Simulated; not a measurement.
**Br on Ta(110): change of the work function**

Wanted: Δφ(θ) for Br/Ta(110), starting from the hollow site.

Calculated with an electronic-structure code; plane-wave DFT, PBE, built-in PAW.

This is a report of a sequence of runs, with most program output left out.

## 1. The structure

The cell holds 4 atoms: 4 Ta. Its edges and angles: a = 2.867 Å, b = 2.867 Å, c = 25.022 Å, α = 90.0°, β = 90.0°, γ = 70.5°. Vacuum lies along c.

## 2. The clean slab

The bare slab comes first, as the zero from which every change is counted. The two lowest layers are held at bulk places and the upper ones relax. The dipole correction removes the false field that a one-sided slab makes across the periodic vacuum, so each face gets a flat vacuum level of its own.

Contents of input.yaml:

```yaml
crystal:
  lattice:
    - [2.3405234457, -1.655, 0.0]
    - [2.3405234457, 1.655, 0.0]
    - [0.0, 0.0, 25.0215703372]
  atoms:
    - { symbol: Ta, position: [0.0, 0.0, 0.3596896549] }
    - { symbol: Ta, position: [0.5, 0.5, 0.453229885] }
    - { symbol: Ta, position: [0.0, 0.0, 0.546770115] }
    - { symbol: Ta, position: [0.5, 0.5, 0.6403103451] }
kpoints:
  mp_grid: { grid: [12, 12, 1] }
hamiltonian:
  xc: pbe
scf:
  occupations: { method: fermi_dirac, width: 0.1 }
  convergence: { dr2_threshold: 1.0e-08 }
efield:
  axis: 3
  dipole_correction: true
  ramp_position: 0.97
  ramp_width: 0.06
relax:
  f_tol: 0.02
  max_steps: 60
  constraints: [{ sites: [0, 1] }]
output:
  write_potential: true
  write_density: true
  volumetric_format: npy
```

The run is started by

```
$ dft run input.yaml --threads 4 --pin off --max-ram 6144MiB --backend cpu --events-out ev --progress --plain --runs-dir out
```

The job ended after 32 s (4 threads of Arm Neoverse N1, shared host; peak memory 0.57 GiB; 2.1 min of CPU time).

Relaxation path:

| step | energy less that of the first step (eV) | largest force component (eV/Å) |
| --- | --- | --- |
| 1 | 0.0000 | 0.4148 |
| 2 | 0.0216 | 0.7793 |
| 3 | -0.0194 | 0.0178 |

Relaxation step 2 was tried and not accepted.

The run keeps the 4 symmetry operations that it works with, so distortions that break them were not tested.

The atoms that moved most (Å):

| atom | dx | dy | dz | length |
| --- | --- | --- | --- | --- |
| Ta4 | 0.000 | 0.000 | -0.089 | 0.089 |

The relaxed structure:

```cif
data_structure
_symmetry_space_group_name_H-M 'P 1'
_symmetry_Int_Tables_number 1
_cell_length_a 2.8665
_cell_length_b 2.8665
_cell_length_c 25.0216
_cell_angle_alpha 90.000
_cell_angle_beta 90.000
_cell_angle_gamma 70.529
_cell_volume 193.85
loop_
_atom_site_label
_atom_site_type_symbol
_atom_site_fract_x
_atom_site_fract_y
_atom_site_fract_z
_atom_site_occupancy
Ta1 Ta 0.00000 0.00000 0.35969 1
Ta2 Ta 0.50000 0.50000 0.45323 1
Ta3 Ta 0.00000 0.00000 0.54687 1
Ta4 Ta 0.50000 0.50000 0.63676 1
```

Numbers from this step:

```yaml
energy_at_zero_smearing: -39726.6887 eV
work_function_upper_face: 4.767 eV
work_function_lower_face: 4.818 eV
dipole_along_the_normal: 0.002172 e·Å
step_between_the_vacuum_levels: -0.05074 eV
```

Running mean over 2.341 Å of the planar mean; the ramp of the sawtooth is left out. The electron's electrostatic potential energy less the Fermi level by z:

z (Å), electron's electrostatic potential energy less the Fermi level (eV) and a bar from the least value:
```
        4        4.8 ##############################
        5        4.8 ##############################
        6        4.6 ##############################
        7        3.0 ##########################
        8       -5.2 ###########
        9      -10.1 #
       10      -10.0 ##
       11      -10.0 ##
       12      -10.0 ##
       13      -10.0 ##
       14      -10.3 #
       15      -10.9 
       16      -10.1 #
       17       -4.5 ############
       18        3.2 ###########################
       19        4.6 ##############################
       20        4.8 ##############################
       21        4.8 ##############################
```

The relaxation took 3 steps and lowered the energy by 0.019 eV; the largest force on the free atoms ends at 0.018 eV/Å.

The work function of the upper face is 4.77 eV.

## 3. The covered slab, k-mesh 6×6×1, coverage 0.25 ML

System of this step: Br/Ta(110). The cell holds 17 atoms: 16 Ta and 1 Br. Cell: a = 5.733 Å, b = 5.733 Å, c = 27.460 Å, α = 90.0°, β = 90.0°, γ = 70.5°. Vacuum lies along c.

The clean slab as it ended is repeated in the plane and the adsorbate is set on one face; the cell's size fixes the coverage, and the k-mesh shrinks with it to keep the sampling density about even. Adsorbate and upper layers relax, since the dipole depends on the height.

Contents of input.yaml:

```yaml
crystal:
  lattice:
    - [4.6810468914, -3.31, 0.0]
    - [4.6810468914, 3.31, 0.0]
    - [0.0, 0.0, 27.4604676772]
  atoms:
    - { symbol: Ta, position: [0.0, 0.0, 0.3277438719] }
    - { symbol: Ta, position: [0.25, 0.25, 0.4129763404] }
    - { symbol: Ta, position: [0.0, 0.0, 0.4982961422] }
    - { symbol: Ta, position: [0.25, 0.25, 0.5802085114] }
    - { symbol: Ta, position: [0.0, 0.5, 0.3277438719] }
    - { symbol: Ta, position: [0.25, 0.75, 0.4129763404] }
    - { symbol: Ta, position: [0.0, 0.5, 0.4982961422] }
    - { symbol: Ta, position: [0.25, 0.75, 0.5802085114] }
    - { symbol: Ta, position: [0.5, 0.0, 0.3277438719] }
    - { symbol: Ta, position: [0.75, 0.25, 0.4129763404] }
    - { symbol: Ta, position: [0.5, 0.0, 0.4982961422] }
    - { symbol: Ta, position: [0.75, 0.25, 0.5802085114] }
    - { symbol: Ta, position: [0.5, 0.5, 0.3277438719] }
    - { symbol: Ta, position: [0.75, 0.75, 0.4129763404] }
    - { symbol: Ta, position: [0.5, 0.5, 0.4982961422] }
    - { symbol: Ta, position: [0.75, 0.75, 0.5802085114] }
    - { symbol: Br, position: [0.42, 0.42, 0.6722561281] }
kpoints:
  mp_grid: { grid: [6, 6, 1] }
hamiltonian:
  xc: pbe
scf:
  occupations: { method: fermi_dirac, width: 0.1 }
  convergence: { dr2_threshold: 1.0e-08 }
efield:
  axis: 3
  dipole_correction: true
  ramp_position: 0.97
  ramp_width: 0.06
relax:
  f_tol: 0.02
  max_steps: 60
  constraints: [{ sites: [0, 1, 4, 5, 8, 9, 12, 13] }]
output:
  dos: { projected: true, e_range: [-8, 4] }
  write_potential: true
  write_density: true
  volumetric_format: npy
  elf: true
```

Wall time 13 min (4 threads); peak memory 3.1 GiB; 51 min of CPU time.

This run has no spin polarisation although its electron count is odd.

The steps of the relaxation:

| step | energy less that of the first step (eV) | largest force component (eV/Å) |
| --- | --- | --- |
| 1 | 0.0000 | 1.6271 |
| 2 | -0.4300 | 1.1147 |
| 3 | -0.6068 | 0.2576 |
| 4 | -0.6479 | 0.1604 |
| 5 | -0.6635 | 0.1295 |
| 6 | -0.6714 | 0.0912 |
| 7 | -0.6742 | 0.0393 |
| 8 | -0.6752 | 0.0066 |
| 9 | -0.6752 | 0.0055 |
| 10 | -0.6753 | 0.0055 |
| 11 | -0.6753 | 0.0173 |

Forces are held to the 2 operations that the run works with; a distortion that breaks them can't arise in this run.

The atoms that moved most (Å):

| atom | dx | dy | dz | length |
| --- | --- | --- | --- | --- |
| Br17 | 0.756 | 0.000 | -0.493 | 0.902 |
| Ta8 | 0.001 | 0.142 | 0.053 | 0.151 |
| Ta12 | 0.001 | -0.142 | 0.053 | 0.151 |
| Ta3 | 0.000 | 0.000 | -0.056 | 0.056 |
| Ta15 | 0.001 | 0.000 | 0.041 | 0.041 |
| Ta16 | 0.008 | 0.000 | 0.000 | 0.008 |
| Ta4 | -0.006 | 0.000 | 0.000 | 0.006 |

The relaxed structure:

```
Ta Br
1.0
     4.68105   -3.31000    0.00000
     4.68105    3.31000    0.00000
     0.00000    0.00000   27.46047
Ta Br
16 1
Direct
  0.00000 0.00000 0.32774
  0.25000 0.25000 0.41298
  0.00004 0.00004 0.49624
  0.24941 0.24941 0.58019
  0.00000 0.50000 0.32774
  0.25000 0.75000 0.41298
  0.00003 0.50005 0.49824
  0.22867 0.77148 0.58213
  0.50000 0.00000 0.32774
  0.75000 0.25000 0.41298
  0.50005 0.00003 0.49824
  0.77148 0.22867 0.58213
  0.50000 0.50000 0.32774
  0.75000 0.75000 0.41298
  0.50006 0.50006 0.49980
  0.75081 0.75081 0.58021
  0.50070 0.50070 0.65431
```

Numbers from this step:

| Item | Value |
| --- | --- |
| energy at zero smearing | -161692.7788 eV |
| work function, upper face | 4.127 eV |
| work function, lower face | 4.806 eV |
| dipole along the normal | 0.1163 e·Å |
| step between the vacuum levels | -0.6789 eV |

Running mean over 2.341 Å of the planar mean; the ramp of the sawtooth is left out. Electron's electrostatic potential energy less the Fermi level against z:

z (Å), electron's electrostatic potential energy less the Fermi level (eV) and a bar from the least value:
```
      3.5        4.8 ##############################
      4.0        4.8 ##############################
      4.5        4.8 ##############################
      5.0        4.8 ##############################
      5.5        4.7 ##############################
      6.0        4.6 ##############################
      6.5        4.2 #############################
      7.0        3.0 ##########################
      7.5       -0.3 ####################
      8.0       -5.2 ###########
      8.5       -8.9 ###
      9.0      -10.1 #
      9.5      -10.1 #
     10.0      -10.0 #
     10.5      -10.0 #
     11.0      -10.0 #
     11.5      -10.0 #
     12.0      -10.0 #
     12.5      -10.0 #
     13.0      -10.0 #
     13.5      -10.0 #
     14.0      -10.1 #
     14.5      -10.5 
     15.0      -10.6 
     15.5      -10.5 
     16.0      -10.4 
     16.5       -9.6 ##
     17.0       -6.9 #######
     17.5       -3.0 ###############
     18.0       -0.2 ####################
     18.5        1.0 #######################
     19.0        2.2 #########################
     19.5        3.4 ###########################
     20.0        4.0 ############################
     20.5        4.1 #############################
     21.0        4.1 #############################
     21.5        4.1 #############################
     22.0        4.1 #############################
     22.5        4.1 #############################
     23.0        4.1 #############################
     23.5        4.1 #############################
     24.0        4.1 #############################
```

The density of states has structure finer than the step of the table below, so its rows give means over 0.25 eV, whole bins alone (the curve runs from -8 to 1.86 eV). Peaks (eV: height): -1.560: 42.5, -1.410: 48.8, -1.110: 43.7, -0.930: 29.6, -0.780: 33.7, -0.300: 32.3, 0.390: 29.5.

Table of density of states by energy, zero at the Fermi level; means over each step:

| energy (eV) | density of states (states/eV a cell) |
| --- | --- |
| -7.75 | 0 |
| -7.50 | 0.278 |
| -7.25 | 0.939 |
| -7.00 | 0.954 |
| -6.75 | 1.06 |
| -6.50 | 1.92 |
| -6.25 | 2.96 |
| -6.00 | 4.26 |
| -5.75 | 2.90 |
| -5.50 | 7.77 |
| -5.25 | 10.8 |
| -5.00 | 4.00 |
| -4.75 | 4.00 |
| -4.50 | 4.98 |
| -4.25 | 7.32 |
| -4.00 | 8.97 |
| -3.75 | 11.6 |
| -3.50 | 9.88 |
| -3.25 | 14.4 |
| -3.00 | 18.0 |
| -2.75 | 16.7 |
| -2.50 | 10.9 |
| -2.25 | 11.6 |
| -2.00 | 8.06 |
| -1.75 | 6.99 |
| -1.50 | 32.3 |
| -1.25 | 26.1 |
| -1.00 | 26.1 |
| -0.75 | 25.7 |
| -0.50 | 22.7 |
| -0.25 | 27.4 |
| 0.00 | 21.0 |
| 0.25 | 17.8 |
| 0.50 | 10.8 |
| 0.75 | 10.7 |
| 1.00 | 12.4 |
| 1.25 | 9.92 |
| 1.50 | 11.3 |

Projected DOS per atom over height of the atomic layer and energy from the Fermi level. Layers: Ta4 Ta4 Ta4 Ta4 Br from below.

Ten even steps from '_' (0.00 states/eV) to '@' (3.51 states/eV), each cell a mean:
```
::....::__
........__
::....::__
--::..::__
++----==__
++----==__
========__
========__
........__
......::__
::----::..
::::::....
..::::....
......__..
________..
________@@
______..@@
________==
________..
__________
__________
__________
```
Columns: height of the atomic layer (Å) from 9 to 18.0 (not evenly spaced); rows upwards: energy from the Fermi level (eV) from -7.96 to 1.84.

Valence density in the ca plane at fractional y = 0.500, with atoms of Ta and Br within 0.2 Å of it. It is the smooth field of the valence electrons, not physical close to the nuclei.

Ten steps, logarithmic in the rise over the least value, from '0' (0.0 e/Å³) to '9' (4.3 e/Å³), each cell a mean:
```
99754443445899974443332110000000000000000000
88644444444688854444432110000000000000000000
55444444444455544444432211100000000000000000
44444444444444444444433333210000000000000000
65444444444455544444334455432000000000000000
98644444444689864433335666653100000000000000
99754433445899985433345666764200000000000000
99854433345899985433346655664200000000000000
99744444444799974433345666753100000000000000
76544444444567654443334566542100000000000000
44444444444444444444433344321000000000000000
54444444444444444444432222110000000000000000
76544444444577654444432211000000000000000000
99744444445799964444332110000000000000000000
99854433445999985443332110000000000000000000
```
Columns run along c (16.0 Å, from fractional 0.33 to 0.91 of the cell), rows up along a (5.7 Å). Atoms in or near the plane, at fractional coordinates: Ta at (0.33, 0.00), Ta at (0.50, 0.00), Ta at (0.33, 0.50), Ta at (0.50, 0.50), Br at (0.65, 0.50).

Electrostatic potential energy in the ca plane at fractional y = 0.500, with atoms of Ta and Br within 0.2 Å of it. With pseudopotentials it is smooth inside the atoms' cores, unlike the true potential.

Ten even steps from '0' (-64 eV) to '9' (8 eV), each cell a mean:
```
01589999997400258999999999999999999999999999
45789999998644579999999999999999999999999999
78899989999877899999999999999999999999999999
89999988999998999999999999999999999999999999
78899999999877889999999988899999999999999999
35789999998743578999998633589999999999999999
01589999998510158999998200169999999999999999
01589999997400048999997200069999999999999999
13689999998531368999998410379999999999999999
66899999999866689999999866799999999999999999
88999988999988899999999999999999999999999999
88999988999988899999999999999999999999999999
66899999999766689999999999999999999999999999
13689999998521368999999999999999999999999999
00589999997300158999999999999999999999999999
```
Columns run along c (16.0 Å, from fractional 0.33 to 0.91 of the cell; values clipped at the 3rd and 97th percentile), rows up along a (5.7 Å). Atoms in or near the plane, at fractional coordinates: Ta at (0.33, 0.00), Ta at (0.50, 0.00), Ta at (0.33, 0.50), Ta at (0.50, 0.50), Br at (0.65, 0.50).

ELF in the ca plane at fractional y = 0.500, with atoms of Ta and Br within 0.2 Å of it. It is the smooth field of the valence electrons, not physical close to the nuclei.

Ten even steps from '0' (0.00) to '9' (0.90), each cell a mean:
```
47535544532664752454455421000000000000000000
76335433442367522443444310000000000000000000
33345333454223234443333211110000000000000000
33454333455433345543322355543100000000000000
33345333454223224543224789886310000000000000
76335433442367632453237988998531000000000000
47535544542664662454248721699631000000000000
16635544542752662454248600599741000000000000
67435434442577742453237855898631000000000000
54245433453245423543225899987420000000000000
33454333455432335543323577764210000000000000
33454333455332345443332233321000000000000000
54245433453245323443443210000000000000000000
77435534442577742444455420000000000000000000
16635544532741662454456531000000000000000000
```
Columns run along c (16.0 Å, from fractional 0.33 to 0.91 of the cell), rows up along a (5.7 Å). Atoms in or near the plane, at fractional coordinates: Ta at (0.33, 0.00), Ta at (0.50, 0.00), Ta at (0.33, 0.50), Ta at (0.50, 0.50), Br at (0.65, 0.50).

The relaxation took 11 steps and lowered the energy by 0.68 eV; the largest force on the free atoms ends at 0.017 eV/Å.

By hand: a sheet of dipoles makes a step −p/(ε₀A) in the electron's potential. With e/ε₀ = 180.95 V·Å, p = 0.1163 e·Å and A = 30.99 Å², that is −180.95 × (0.1163) / 30.99 = -0.679 eV, and the two vacuum levels of the run differ by -0.679 eV.

The covered face has 4.13 eV, -0.64 eV against the clean one; the bare back face has moved by -0.01 eV, a measure of how thin the slab is.

## 4. The covered slab, k-mesh 12×12×1, coverage 1 ML

System of this step: Br/Ta(110). The cell holds 5 atoms: 4 Ta and 1 Br. Its edges and angles: a = 2.867 Å, b = 2.867 Å, c = 27.460 Å, α = 90.0°, β = 90.0°, γ = 70.5°. Vacuum lies along c.

Another coverage, to see how the dipoles act on each other as their distance changes.

input.yaml, the sections that differ from step 3:

```yaml
crystal:
  lattice:
    - [2.3405234457, -1.655, 0.0]
    - [2.3405234457, 1.655, 0.0]
    - [0.0, 0.0, 27.4604676772]
  atoms:
    - { symbol: Ta, position: [0.0, 0.0, 0.3277438719] }
    - { symbol: Ta, position: [0.5, 0.5, 0.4129763404] }
    - { symbol: Ta, position: [0.0, 0.0, 0.4982961422] }
    - { symbol: Ta, position: [0.5, 0.5, 0.5802085114] }
    - { symbol: Br, position: [0.84, 0.84, 0.6722561281] }
kpoints:
  mp_grid: { grid: [12, 12, 1] }
relax:
  f_tol: 0.02
  max_steps: 60
  constraints: [{ sites: [0, 1] }]
output:
  write_potential: true
  write_density: true
  volumetric_format: npy
# hamiltonian, scf, efield: as in step 3
```

Run time: 71 s. Hardware: 4 threads; peak memory 0.63 GiB; 4.7 min of CPU time.

Step by step:

| step | energy less that of the first step (eV) | largest force component (eV/Å) |
| --- | --- | --- |
| 1 | 0.0000 | 1.4918 |
| 2 | -0.4629 | 0.9523 |
| 3 | -0.5266 | 1.2542 |
| 4 | -0.5903 | 0.2478 |
| 5 | -0.5966 | 0.0229 |
| 6 | -0.5967 | 0.0030 |

Forces are held to the 2 operations that the run works with; a distortion that breaks them can't arise in this run.

The atoms that moved most (Å):

| atom | dx | dy | dz | length |
| --- | --- | --- | --- | --- |
| Br5 | 0.128 | 0.000 | -0.445 | 0.463 |
| Ta4 | 0.042 | 0.000 | 0.087 | 0.096 |
| Ta3 | 0.003 | 0.000 | -0.023 | 0.024 |

Final coordinates:

```xyz
5
Lattice="2.3405 -1.6550 0.0000 2.3405 1.6550 0.0000 0.0000 0.0000 27.4605" Properties=species:S:1:pos:R:3
Ta    0.0000    0.0000    9.0000
Ta    2.3405    0.0000   11.3405
Ta    0.0035    0.0000   13.6600
Ta    2.3821    0.0000   16.0196
Br    4.0604    0.0000   18.0155
```

Numbers from this step:

```yaml
energy_at_zero_smearing: -42511.0045 eV
work_function_upper_face: 3.349 eV
work_function_lower_face: 4.789 eV
dipole_along_the_normal: 0.06166 e·Å
step_between_the_vacuum_levels: -1.440 eV
```

Running mean over 2.341 Å of the planar mean; the ramp of the sawtooth is left out. Table of electron's electrostatic potential energy less the Fermi level by z:

| z (Å) | electron's electrostatic potential energy less the Fermi level (eV) |
| --- | --- |
| 3.5 | 4.79 |
| 4.0 | 4.79 |
| 4.5 | 4.78 |
| 5.0 | 4.77 |
| 5.5 | 4.73 |
| 6.0 | 4.60 |
| 6.5 | 4.19 |
| 7.0 | 2.96 |
| 7.5 | -0.259 |
| 8.0 | -5.20 |
| 8.5 | -8.88 |
| 9.0 | -10.1 |
| 9.5 | -10.1 |
| 10.0 | -10.1 |
| 10.5 | -10.0 |
| 11.0 | -9.99 |
| 11.5 | -10.00 |
| 12.0 | -10.1 |
| 12.5 | -10.1 |
| 13.0 | -10.0 |
| 13.5 | -9.94 |
| 14.0 | -9.87 |
| 14.5 | -9.83 |
| 15.0 | -9.91 |
| 15.5 | -10.3 |
| 16.0 | -10.9 |
| 16.5 | -12.2 |
| 17.0 | -13.2 |
| 17.5 | -11.8 |
| 18.0 | -9.48 |
| 18.5 | -7.77 |
| 19.0 | -4.36 |
| 19.5 | 0.119 |
| 20.0 | 2.66 |
| 20.5 | 3.21 |
| 21.0 | 3.32 |
| 21.5 | 3.34 |
| 22.0 | 3.35 |
| 22.5 | 3.35 |
| 23.0 | 3.35 |
| 23.5 | 3.35 |
| 24.0 | 3.35 |

The relaxation took 6 steps and lowered the energy by 0.60 eV; the largest force on the free atoms ends at 0.0030 eV/Å.

The covered face has 3.35 eV, -1.42 eV against the clean one; the bare back face has moved by -0.03 eV, a measure of how thin the slab is.

## 5. Work function against coverage

This step: plane-wave DFT, PBE, built-in PAW; work function against coverage.

The runs are now put side by side.

Numbers from this step:

* work function of the clean face: 4.767 eV
* largest change of the work function: -1.418 eV

Work function of the covered face against coverage:

| coverage (adsorbates/nm²) | work function of the covered face (eV) |
| --- | --- |
| 0.00 | 4.77 |
| 3.23 | 4.13 |
| 12.91 | 3.35 |

The dipole per adsorbate comes from the change of the cell's dipole. Coverage, by row:

| coverage (1/nm²) | coverage (ML) | work function (eV) | change (eV) | dipole per adsorbate, positive end outwards (debye) | mean height of the added atoms over the highest substrate atom (Å) |
| --- | --- | --- | --- | --- | --- |
| 3.227 | 0.25 | 4.127 | -0.64 | 0.517 | 1.982 |
| 12.91 | 1 | 3.349 | -1.418 | 0.286 | 1.996 |

## 6. Results

```
work function of the clean face                        : 4.77 eV
work function at 0.25 ML                               : 4.13 eV
work function at 1 ML                                  : 3.35 eV
dipole per adsorbate at 0.25 ML, positive end outwards : 0.52 D
```

What this shows: Br lowers the work function of Ta(110) at the lowest coverage, by 0.64 eV: the adsorbate layer has its positive end outwards. An electronegative adsorbate that lowers the work function shows that charge transfer alone doesn't fix the sign: the pushed-back electron tail of the metal and the adsorbate's own polarisation count too. At the highest coverage the adsorbates are pressed to about 2.9 Å, closer than unbonded atoms of this kind usually come, so a real layer may not reach it. The slab has 4 layers, at the tabulated experimental lattice constant, one starting site was run, and quantum-size effects of a slab this thin can reach one or two tenths of an eV.

[Logs are printed without paths, hosts, clocks, repeated set-up lines and the standing remarks that a program may print on its own settings, such as how far it seeks lower states.]

[Hosts, paths, dates, database ids (printed as entryN), source tags and the programs' standing remarks are cut or masked in the printed files.]

[Maps of the electrostatic potential energy from the program leave out the sawtooth potential of an applied field or a dipole correction, so their vacuum need not be flat; planar profiles and work functions include it.]
